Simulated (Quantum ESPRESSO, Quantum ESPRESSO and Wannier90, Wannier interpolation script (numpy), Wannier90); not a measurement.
**1T TaS2 monolayer: intrinsic spin Hall effect**

Aim: the intrinsic spin Hall conductivity of 1T TaS2 monolayer and its change with filling.

Main program and level: Quantum ESPRESSO and Wannier90; PBE, plane waves, spinors with spin–orbit coupling; Wannier interpolation.

Report form: the programs' logs are mostly left out.

## Step 1: The starting structure

The cell holds 3 atoms: 1 Ta and 2 S. Cell: a = 3.773 Å, b = 3.773 Å, c = 16.170 Å, α = 90.0°, β = 90.0°, γ = 120.0°. own sheet built from covalent radii, 13 A of vacuum; start for a relaxation. Vacuum lies along c.

 

## Step 2: Coarse relaxation

The built sheet is only a guess, so atoms and in-plane cell are relaxed first, cheaply: no spin–orbit coupling and a coarse mesh. The height of the cell is held.

relax.in reads:

```
&control
  calculation = 'vc-relax', prefix = 'w', outdir = './tmp', pseudo_dir = './pseudo', forc_conv_thr = 2e-03, etot_conv_thr = 1e-5, nstep = 45
/
&system
  ibrav = 0, nat = 3, ntyp = 2
  ecutwfc = 52
  occupations = 'smearing', smearing = 'fd', degauss = 0.003675
/
&electrons
  conv_thr = 1e-09, mixing_beta = 0.4, electron_maxstep = 100
/
&ions
/
&cell
  cell_dofree = '2Dxy', press_conv_thr = 2.0
/
CELL_PARAMETERS angstrom
 3.7730000000 0.0000000000 0.0000000000
 -1.8865000000 3.2675140000 0.0000000000
 0.0000000000 0.0000000000 16.1700000000
ATOMIC_SPECIES
 Ta 1.0 Ta.upf
 S 1.0 S.upf
ATOMIC_POSITIONS crystal
 Ta 0.0000000000 0.0000000000 0.5000000000
 S 0.3333333300 0.6666666700 0.5981306800
 S 0.6666666700 0.3333333300 0.4018693200
K_POINTS automatic
 5 5 1 0 0 0
```

On the command line:

```console
$ OMP_NUM_THREADS=1 mpirun -n 4 pw.x -nk 4 -in relax.in > relax.out
```

Run time: 65 s. Hardware: 4 MPI ranks of Arm Neoverse V2, shared host.

Over 11 geometries the lattice constant goes from 3.773 to 3.395 Å and the thickness between the outer atoms from 3.17 to 3.04 Å; the total force ends at 7.0e-4 eV/Å.

## Step 3: Relaxation

A finer mesh and a tighter force limit finish the relaxation; a new start also renews the basis for the changed cell.

relax.in reads:

```
&control
  calculation = 'vc-relax', prefix = 'w', outdir = './tmp', pseudo_dir = './pseudo', forc_conv_thr = 4e-04, etot_conv_thr = 1e-5, nstep = 45
/
&system
  ibrav = 0, nat = 3, ntyp = 2
  ecutwfc = 52
  occupations = 'smearing', smearing = 'fd', degauss = 0.003675
/
&electrons
  conv_thr = 1e-09, mixing_beta = 0.4, electron_maxstep = 100
/
&ions
/
&cell
  cell_dofree = '2Dxy', press_conv_thr = 0.5
/
CELL_PARAMETERS angstrom
 3.3954704613 0.0000000000 0.0000000000
 -1.6977352306 2.9405636773 0.0000000000
 0.0000000000 0.0000000000 16.1700000000
ATOMIC_SPECIES
 Ta 1.0 Ta.upf
 S 1.0 S.upf
ATOMIC_POSITIONS crystal
 Ta 0.0000000000 -0.0000000000 0.5000000000
 S 0.3333333333 0.6666666667 0.5938679237
 S 0.6666666667 0.3333333333 0.4061320763
K_POINTS automatic
 8 8 1 0 0 0
```

The job ended after 47 s (4 MPI ranks).

Over 8 geometries the lattice constant goes from 3.395 to 3.378 Å and the thickness between the outer atoms from 3.04 to 3.07 Å; the total force ends at 0.0037 eV/Å.

## Step 4: Self-consistent run

Without spin–orbit coupling the spin Hall conductivity of a non-magnetic crystal vanishes, so the run uses two-component states. It also sets the energy scale for the windows of the Wannier step.

scf.in reads:

```
&control
  calculation = 'scf', prefix = 'w', outdir = './tmp', pseudo_dir = './pseudo'
/
&system
  ibrav = 0, nat = 3, ntyp = 2
  ecutwfc = 39
  occupations = 'smearing', smearing = 'mv', degauss = 0.009996
  nbnd = 39
  noncolin = .true., lspinorb = .true.
/
&electrons
  conv_thr = 1e-09, mixing_beta = 0.4, mixing_mode = 'plain', electron_maxstep = 100
/
CELL_PARAMETERS angstrom
 3.37838872 0.00000000 0.00000000
 -1.68919436 2.92577045 0.00000000
 0.00000000 0.00000000 16.17000000
ATOMIC_SPECIES
 Ta 1.0 Ta.upf
 S 1.0 S.upf
ATOMIC_POSITIONS crystal
 Ta 0.00000000 0.00000000 0.50000000
 S 0.33333333 0.66666667 0.59483726
 S 0.66666667 0.33333333 0.40516274
K_POINTS automatic
 7 7 1 0 0 0
```

On the command line:

```console
$ OMP_NUM_THREADS=1 mpirun -n 4 pw.x -nk 4 -in scf.in > scf.out
```

Run time: 14 s. Hardware: 4 MPI ranks; 55 s of CPU time.

Numbers from this step:

* Fermi energy: 0.5662 eV

The run, held to time reversal, converged; its Fermi energy lies at 0.57 eV on this program's zero.

## Step 5: Reference path

A path that lies mostly off the mesh serves as the test of the interpolation.

bands.in reads:

```
&control
  calculation = 'bands', prefix = 'w', outdir = './tmp', pseudo_dir = './pseudo', verbosity = 'low'
/
&system
  ibrav = 0, nat = 3, ntyp = 2
  ecutwfc = 39
  occupations = 'smearing', smearing = 'mv', degauss = 0.009996
  nbnd = 39
  noncolin = .true., lspinorb = .true.
/
&electrons
  conv_thr = 1e-09, mixing_beta = 0.4, mixing_mode = 'plain', electron_maxstep = 100, diago_full_acc = .true.
/
CELL_PARAMETERS angstrom
 3.37838872 0.00000000 0.00000000
 -1.68919436 2.92577045 0.00000000
 0.00000000 0.00000000 16.17000000
ATOMIC_SPECIES
 Ta 1.0 Ta.upf
 S 1.0 S.upf
ATOMIC_POSITIONS crystal
 Ta 0.00000000 0.00000000 0.50000000
 S 0.33333333 0.66666667 0.59483726
 S 0.66666667 0.33333333 0.40516274
K_POINTS crystal_b
4
 0.00000000 0.00000000 0.00000000 10
 0.50000000 -0.00000000 0.00000000 10
 0.33333333 0.33333333 0.00000000 10
 0.00000000 0.00000000 0.00000000 10
```

On the command line:

```console
$ OMP_NUM_THREADS=1 mpirun -n 4 pw.x -nk 4 -in bands.in > bands.out
```

It took 45 s on 4 MPI ranks.

## Step 6: States on the Wannier mesh

This interface needs every point of a uniform mesh, without symmetry, and many empty states for the outer window.

nscf.in reads:

```
&control
  calculation = 'nscf', prefix = 'w', outdir = './tmp', pseudo_dir = './pseudo', verbosity = 'low'
/
&system
  ibrav = 0, nat = 3, ntyp = 2
  ecutwfc = 39
  occupations = 'smearing', smearing = 'mv', degauss = 0.009996
  nbnd = 102
  noncolin = .true., lspinorb = .true.
  nosym = .true., noinv = .true.
/
&electrons
  conv_thr = 1e-09, mixing_beta = 0.4, mixing_mode = 'plain', electron_maxstep = 100, diago_full_acc = .true.
/
CELL_PARAMETERS angstrom
 3.37838872 0.00000000 0.00000000
 -1.68919436 2.92577045 0.00000000
 0.00000000 0.00000000 16.17000000
ATOMIC_SPECIES
 Ta 1.0 Ta.upf
 S 1.0 S.upf
ATOMIC_POSITIONS crystal
 Ta 0.00000000 0.00000000 0.50000000
 S 0.33333333 0.66666667 0.59483726
 S 0.66666667 0.33333333 0.40516274
K_POINTS crystal
25
 0.0000000000 0.0000000000 0.0000000000 0.04000000
 0.0000000000 0.2000000000 0.0000000000 0.04000000
 0.0000000000 0.4000000000 0.0000000000 0.04000000
 ... (the rest of the uniform mesh)
```

On the command line:

```console
$ OMP_NUM_THREADS=1 mpirun -n 4 pw.x -nk 4 -in nscf.in > nscf.out
```

The job ended after 2.5 min (4 MPI ranks).

## Step 7: Overlaps, projections and spin matrices

Overlaps between neighbouring points give spreads and the position operator; the spin matrices serve the spin current.

pw2wan.in reads:

```
&inputpp
  outdir = './tmp', prefix = 'w', seedname = 'w'
  write_mmn = .true., write_amn = .true., write_spn = .true., spn_formatted = .true.
/
```

On the command line:

```console
$ OMP_NUM_THREADS=1 mpirun -n 4 pw2wannier90.x -in pw2wan.in > pw2wannier90.out
```

Wall time 17 s (4 MPI ranks); 66 s of CPU time.

## Step 8: Wannier90

The subspace is chosen for smoothness across the zone with the frozen states kept; with no localisation steps the functions are the projections of the trial orbitals on that subspace.

w.win reads:

```
num_wann = 28
num_bands = 94
exclude_bands = 1-8
dis_win_max = 21.4
dis_froz_max = 3.57
dis_num_iter = 40
dis_conv_tol = 1e-7
dis_mix_ratio = 0.8
num_iter = 0
conv_tol = 1e-6
conv_window = 4
num_print_cycles = 50
guiding_centres = true
spinors = true
spn_formatted = true
write_u_matrices = true
begin projections
f=0.000000,0.000000,0.500000:s;d
f=0.333333,0.666667,0.594837:s;p
f=0.666667,0.333333,0.405163:s;p
end projections
begin unit_cell_cart
ang
 3.37838872 0.00000000 0.00000000
 -1.68919436 2.92577045 0.00000000
 0.00000000 0.00000000 16.17000000
end unit_cell_cart
begin atoms_frac
Ta 0.00000000 0.00000000 0.50000000
S 0.33333333 0.66666667 0.59483726
S 0.66666667 0.33333333 0.40516274
end atoms_frac
mp_grid = 5 5 1
begin kpoints
 0.0000000000 0.0000000000 0.0000000000
 0.0000000000 0.2000000000 0.0000000000
 0.0000000000 0.4000000000 0.0000000000
 ... (the rest of the uniform mesh)
end kpoints
```

On the command line:

```console
$ OMP_NUM_THREADS=1 mpirun -n 4 wannier90.x w > wannier90.out
```

Wannier90's subspace iteration was stopped at its cap, which is common practice; the check of the interpolation is the first test of the model.

Numbers from this step:

```
gauge-invariant spread : 33.01 Å²
diagonal spread        : 0.02760 Å²
off-diagonal spread    : 9.438 Å²
total spread           : 42.48 Å²
```

## Step 9: Check of the interpolation

Before any sum the model is held against the path.

w.win reads:

```
(the same file with)
geninterp = true
```

On the command line:

```console
$ OMP_NUM_THREADS=1 postw90.x w > geninterp.out
```

Wannier model against the run's bands. The electronic bands at the labelled points (eV, zero at the Fermi level; # counts the bands kept):

```csv
point,#11,#12,#13,#14,#15,#16,#17,#18
Γ,-0.74,-0.74,0.01,0.01,0.10,0.10,0.51,0.51
halfway,-1.99,-1.99,-0.51,-0.51,1.54,1.54,1.79,1.79
M,-1.94,-1.94,-1.09,-1.09,2.23,2.23,2.66,2.66
halfway,-2.88,-2.88,0.06,0.06,2.06,2.06,2.44,2.44
K,-3.41,-3.41,1.40,1.40,1.55,1.55,1.87,1.87
halfway,-2.07,-2.07,0.27,0.27,0.75,0.75,2.41,2.41
Γ,-0.74,-0.74,0.01,0.01,0.10,0.10,0.51,0.51
```

The same for DFT:

```csv
point,#11,#12,#13,#14,#15,#16,#17,#18
Γ,-0.74,-0.74,0.01,0.01,0.10,0.10,0.51,0.51
M,-1.99,-1.99,-1.08,-1.08,2.35,2.35,3.00,3.00
K,-3.40,-3.40,1.29,1.29,1.48,1.48,1.78,1.78
Γ,-0.74,-0.74,0.01,0.01,0.10,0.10,0.51,0.51
```

Read from the output:

* miss along the path near the Fermi energy, r.m.s.: 0.0311 eV
* miss along the path near the Fermi energy, largest: 0.112 eV

## Step 10: Berry-phase sums

Now the model is summed over the zone. Several meshes show the convergence; the finer ones use the symmetry of the state to skip equivalent points.

A script takes Wannier90's subspace and gauge as they are, with no iterations of its own, and reads the exact spin matrices. Pairs of states closer than 0.02 eV are damped in the spin and orbital sums (the key broadening serves the optics alone). Meshes are rounded to multiples of the Wannier mesh, and the results are averaged over the point group, which imposes its zeros and equalities. The cell holds 16.2 Å along the normal, vacuum included. Logs give S/cm of that cell; tables and results give the sheet's conductance, and components with a current or field along the normal have no meaning.

berry.in reads:

```
seed = w
model = wannier90
reduce_mesh = true
fermi_energy = 0.56616
temperature = 100
threads = 4
electrons = 17
meshes = 55 55 1  120 120 1  180 180 1
outer_window = -14.31 21.4
frozen_window = -14.31 3.57
broadening = 0.05
```

On the command line:

```console
$ python berry.py berry.in
```

It took 4.3 s on 4 threads; peak memory 0.19 GiB.

The model follows the run's bands within 1.5 eV of the Fermi energy to 31 meV r.m.s. and 112 meV at worst, inside the 50 and 400 meV that were set as limits.

On the meshes from coarse to fine the spin Hall component z:xy at 100 K reads -0.090, -0.090 and -0.090 (hbar/e) e²/h. The value is small.

T = 100 K, mesh [180, 180, 1]. Table of spin Hall conductivity, z:xy by shift of the Fermi energy, zero at the neutral filling:

```csv
shift of the Fermi energy (eV),"spin Hall conductivity, z:xy ((hbar/e) e²/h)"
-1.50,0.149
-1.40,0.163
-1.30,0.186
-1.20,0.219
-1.10,0.264
-1.00,0.266
-0.90,0.183
-0.80,-0.025
-0.65,-0.058
-0.55,-0.062
-0.45,-0.065
-0.35,-0.068
-0.25,-0.071
-0.15,-0.076
-0.05,-0.083
0.00,-0.09
0.05,-0.139
0.15,-0.202
0.25,-0.122
0.35,-0.143
0.45,-0.156
0.55,-0.177
0.65,-0.244
0.80,-0.297
0.90,-0.298
1.00,-0.309
1.10,-0.324
1.20,-0.331
1.30,-0.283
1.40,0
1.50,0.078
```

## Step 11: Spin Hall conductivity by postw90

postw90 gives one component by its own formula, as a check of size and sign.

w.win reads:

```
(the same file with)
berry = true
berry_task = shc
shc_method = qiao
berry_kmesh = 55 55 1
shc_alpha = 1
shc_beta = 2
shc_gamma = 3
kubo_adpt_smr = false
kubo_smr_fixed_en_width = 0.1
fermi_energy_min = -0.4338
fermi_energy_max = 1.5662
fermi_energy_step = 0.1
```

On the command line:

```console
$ OMP_NUM_THREADS=1 mpirun -n 4 postw90.x w > shc.out
```

T = 0 K, mesh [55, 55, 1]. The spin Hall conductivity, z:xy by shift of the Fermi energy, zero at the Fermi energy typed for the model:

```csv
shift of the Fermi energy (eV),"spin Hall conductivity, z:xy ((hbar/e) e²/h)"
-1.000,0.19
-0.900,0.089
-0.800,-0.053
-0.700,-0.055
-0.600,-0.059
-0.500,-0.061
-0.400,-0.063
-0.300,-0.066
-0.200,-0.069
-0.100,-0.074
0.000,-0.084
0.100,-0.212
0.200,-0.153
0.300,-0.148
0.400,-0.159
0.500,-0.169
0.600,-0.211
0.700,-0.269
0.800,-0.259
0.900,-0.246
1.000,-0.234
```

The scan is centred on the Fermi energy typed for the model. At zero temperature and on this coarse mesh it is a rough check: at zero shift it gives -0.084 against -0.090 from the script's dense sum.

## Step 12: Summary of results

* spin Hall conductivity z:xy (spin:current,field) at 100 K: -0.09 (hbar/e) e²/h
* Wannier functions: 28, miss along the path 31 meV r.m.s. near the Fermi energy

The spin Hall conductivity z:xy is -0.09 (hbar/e) e²/h. Only the intrinsic part is computed; wherever there are carriers, scattering adds side-jump and skew parts of either sign.

[Logs and program files are shortened in this print: banners, set-up blocks, solver, clock and traceback lines can be left out without a mark of their own.]

[Logs are printed without paths, hosts, clocks, repeated set-up lines and the standing remarks that a program may print on its own settings, such as how far it seeks lower states.]

[Hosts, paths, dates, database ids (printed as entryN), source tags and the programs' standing remarks are cut or masked in the printed files.]

[Where a cell is said to come from a database of computed structures, the database is the Materials Project.]

[Lattice constants of own cells that a recipe calls measured were typed without a cited source.]

[This study's Quantum ESPRESSO runs used version 7.5.]
